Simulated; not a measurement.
# SiS2 (1T monolayer): band edges against the vacuum level, part 2 of 2

Wanted: ionisation potential and electron affinity of SiS2 (1T monolayer) from density functionals and G0W0.

Density functionals and G0W0, plane waves, PAW, Coulomb interaction cut off across the vacuum. Known limits of the many-body steps: not at the basis limit; coarse mesh for a sheet.

So far. Step 4 (PBE0, 6×6×1 mesh): The gap stands +1.56 eV against PBE. Step 5 (G0W0@PBE, 93 bands, 6×6×1 mesh): The gap on the mesh goes from 1.41 eV to 2.70 eV, a correction of +1.29 eV. Between the two edge states, bare exchange in place of the xc potential would open the gap by 6.35 eV, and correlation takes back 5.06 eV.

### Step 6. G0W0@PBE, 250 bands, 6×6×1 mesh

Level of this step: G0W0 on PBE, plane waves, PAW; PAW set soft_1.

Another rung: the empty bands reach about as high as the screening cutoff, so the two stay in balance.

File input.yaml:

```yaml
crystal:
  lattice:
    - [3.3007335423, 0.0, 0.0]
    - [-1.6503667711, 2.8585190987, 0.0]
    - [0.0, 0.0, 28.5]
  atoms:
    - { symbol: Si, position: [0.0, 0.0, 0.5] }
    - { symbol: S, position: [0.3333333333, 0.6666666667, 0.5464422457] }
    - { symbol: S, position: [0.6666666667, 0.3333333333, 0.4535577543] }
  periodic: [true, true, false]
kpoints:
  mp_grid: { grid: [6, 6, 1] }
hamiltonian:
  xc: pbe
  pseudopotentials: { kind: paw, paw: { folder: soft_1 } }
scf:
  occupations: { method: fixed }
gw:
  n_empty_bands: 242
  ecut_chi: 54.0
  qp_bands: [v2, c2]
  qp_kpoints: band_edges
  screening: { model: contour_deformation }
```

The run is started by

```bash
> dft run input.yaml --threads 4 --pin off --max-ram 17510MiB --backend cpu --events-out ev --progress --plain --runs-dir out
```

Numbers of over 12 decimals in the logs are rounded to 6 here.

Log:

```text
[...]
Crystal: 3 atoms, lattice volume = 268.903 Å³
Basis set: ecut = 420 eV, 5363 PW (Γ)
Bands: 12, of which v1, the nominal top of the filled ones, is band 8 counted from 1 (7 counted from 0)
Symmetry: 12 space group operations
[...]
k-points: 7 of 36
[...]
1    10     -1.0315    -7.1658    -3.5913   -11.6392  0.7978    -0.1371    -0.1494  root
[...]
6     7     -7.4930   -17.8392     2.4058   -14.8076  0.7473    -8.1276    -8.1186  root
     6     8     -7.4930   -17.8392     2.4058   -14.8076  0.7473    -8.1276    -8.1186  root
     6     9     -3.3119    -9.3771    -3.4494   -13.8589  0.7709    -2.2580    -2.2796  root
     6    10      0.0808    -7.0796    -4.0905   -12.1758  0.7787     1.1104     1.0864  root
[key lines of the parts left out:]
SCF converged after 8 iterations
Free energy (F): -2441.584895 eV
Fermi energy:    -6.480871 eV
```

Wall time 34 s (4 threads of Arm Neoverse V1, shared host); peak memory 1.2 GiB.

Numbers from this step:

```yaml
bands_summed: 250
plane_waves_in_the_screening_matrix: 197
g0w0_gap_on_the_mesh: 2.766 eV
k_of_the_valence_top: 0, 0.1667, 0
k_of_the_conduction_bottom: 0, -0.5, 0
starting_gap_on_the_mesh: 1.406 eV
least_direct_g0w0_gap_on_the_computed_points: 3.405 eV
```

Against the run with 6×6×1 mesh, 85 empty bands, screening to 27 eV, PAW set soft_1 files, the gap moves by +0.07 eV.

### Step 7. G0W0@PBE, 529 bands, 6×6×1 mesh

input.yaml: that of step 6 with these lines changed.

```diff
@@ -17,5 +17,6 @@
   occupations: { method: fixed }
+  convergence: { dr2_threshold: 1.0e-10 }
 gw:
-  n_empty_bands: 242
-  ecut_chi: 54.0
+  n_empty_bands: 521
+  ecut_chi: 90.0
   qp_bands: [v2, c2]
```

Log:

```text
[...]
Crystal: 3 atoms, lattice volume = 268.903 Å³
Basis set: ecut = 420 eV, 5363 PW (Γ)
Bands: 12, of which v1, the nominal top of the filled ones, is band 8 counted from 1 (7 counted from 0)
Symmetry: 12 space group operations
[...]
k-points: 7 of 36
[...]
1    10     -1.0312    -7.1655    -3.7451   -11.6387  0.7950    -0.2949    -0.3031  root
[...]
6     7     -7.4927   -17.8392     2.1645   -14.8076  0.7434    -8.3788    -8.3598  root
     6     8     -7.4927   -17.8392     2.1645   -14.8076  0.7434    -8.3788    -8.3598  root
     6     9     -3.3116    -9.3770    -3.6356   -13.8588  0.7672    -2.4521    -2.4656  root
     6    10      0.0811    -7.0796    -4.2682   -12.1756  0.7744     0.9223     0.9090  root
[key lines of the parts left out:]
SCF converged after 10 iterations
Free energy (F): -2441.584895 eV
Fermi energy:    -6.480594 eV
```

The job ended after 2.4 min (4 threads; peak memory 2.8 GiB).

This step gave:

- bands summed: 529
- plane waves in the screening matrix: 555
- G0W0 gap on the mesh: 2.886 eV
- k of the valence top: 0, 0.1667, 0
- k of the conduction bottom: 0, -0.5, 0
- starting gap on the mesh: 1.406 eV
- least direct G0W0 gap on the computed points: 3.501 eV

Against the run with 6×6×1 mesh, 242 empty bands, screening to 54 eV, PAW set soft_1 files, the gap moves by +0.12 eV.

### Step 8. G0W0@PBE, 965 bands, 6×6×1 mesh

input.yaml: that of step 7 with these lines changed.

```diff
@@ -17,6 +17,5 @@
   occupations: { method: fixed }
-  convergence: { dr2_threshold: 1.0e-10 }
 gw:
-  n_empty_bands: 521
-  ecut_chi: 90.0
+  n_empty_bands: 957
+  ecut_chi: 135.0
   qp_bands: [v2, c2]
```

Log:

```text
[...]
Crystal: 3 atoms, lattice volume = 268.903 Å³
Basis set: ecut = 420 eV, 5363 PW (Γ)
Bands: 12, of which v1, the nominal top of the filled ones, is band 8 counted from 1 (7 counted from 0)
Symmetry: 12 space group operations
[...]
k-points: 7 of 36
[...]
1    10     -1.0315    -7.1658    -3.8585   -11.6392  0.7936    -0.4109    -0.4166  root
[...]
6     7     -7.4930   -17.8392     2.0013   -14.8076  0.7416    -8.5506    -8.5233  root
     6     8     -7.4930   -17.8392     2.0013   -14.8076  0.7416    -8.5506    -8.5233  root
     6     9     -3.3119    -9.3771    -3.7656   -13.8589  0.7658    -2.5864    -2.5958  root
     6    10      0.0808    -7.0796    -4.3870   -12.1758  0.7715     0.7989     0.7900  root
[key lines of the parts left out:]
SCF converged after 8 iterations
Free energy (F): -2441.584895 eV
Fermi energy:    -6.480871 eV
```

Run time: 10 min. Hardware: 4 threads; peak memory 6.3 GiB; 41 min of CPU time.

Numbers from this step:

```yaml
bands_summed: 965
plane_waves_in_the_screening_matrix: 961
g0w0_gap_on_the_mesh: 2.970 eV
k_of_the_valence_top: 0, 0.1667, 0
k_of_the_conduction_bottom: 0, -0.5, 0
starting_gap_on_the_mesh: 1.406 eV
least_direct_g0w0_gap_on_the_computed_points: 3.572 eV
```

Against the run with 6×6×1 mesh, 521 empty bands, screening to 90 eV, PAW set soft_1 files, the gap moves by +0.08 eV.

### Step 9. Edges on one scale

Energies in eV below the vacuum level of the top face. Times are wall times on 4 threads of Arm Neoverse V1, shared host, good to a factor of about two.

```csv
level,mesh,ionisation potential,electron affinity,difference,time
PBE,6×6×1,6.47,5.07,1.39,1.6 s
HSE06,6×6×1,7.08,4.83,2.25,37 s
PBE0,6×6×1,7.44,4.48,2.96,33 s
"G0W0@PBE, 93 bands",6×6×1,6.60,3.91,2.70,9.1 s
"G0W0@PBE, 250 bands",6×6×1,6.92,4.16,2.77,34 s
"G0W0@PBE, 529 bands",6×6×1,7.21,4.33,2.89,2.4 min
"G0W0@PBE, 965 bands",6×6×1,7.41,4.44,2.97,10 min
```

### Step 10. Outcome

```
PBE                                           : IP 6.47 eV, EA 5.07 eV
HSE06                                         : IP 7.08 eV, EA 4.83 eV
PBE0                                          : IP 7.44 eV, EA 4.48 eV
G0W0@PBE, 965 bands (short of the band limit) : IP 7.41 eV, EA 4.44 eV
estimated G0W0 limit                          : IP 7.65 eV, EA 4.57 eV
known limits                                  : not at the basis limit; coarse mesh for a sheet
```

In words: From 93 to 965 bands the ionisation potential grows by +0.81 eV while the gap changes by +0.27 eV. A line in one over the bands estimates limits of 7.65 eV and 4.57 eV; the pair below gives 7.47 eV for the first, so the estimate is still climbing and is likely low. Absolute G0W0 levels, the valence edge above all, usually converge more slowly with bands than the gap, and all values hold for this one mesh. The mesh in the plane is coarse for a sheet; gap and any exciton binding can still move on denser ones.

[Paths, hosts, dates, memory and timing lines, banners, echoed tables and standing remarks are left out of the program output.]

[Logs are printed without paths, hosts, clocks, repeated set-up lines and the standing remarks that a program may print on its own settings, such as how far it seeks lower states.]

[Runs of the session that timed out or met a known fault of the program may be left out.]

[Cells called generated may have been cut or substituted from an entry of the Crystallography Open Database or the Materials Project.]

[Hosts, paths, dates, database ids (printed as entryN), source tags and the programs' standing remarks are cut or masked in the printed files.]
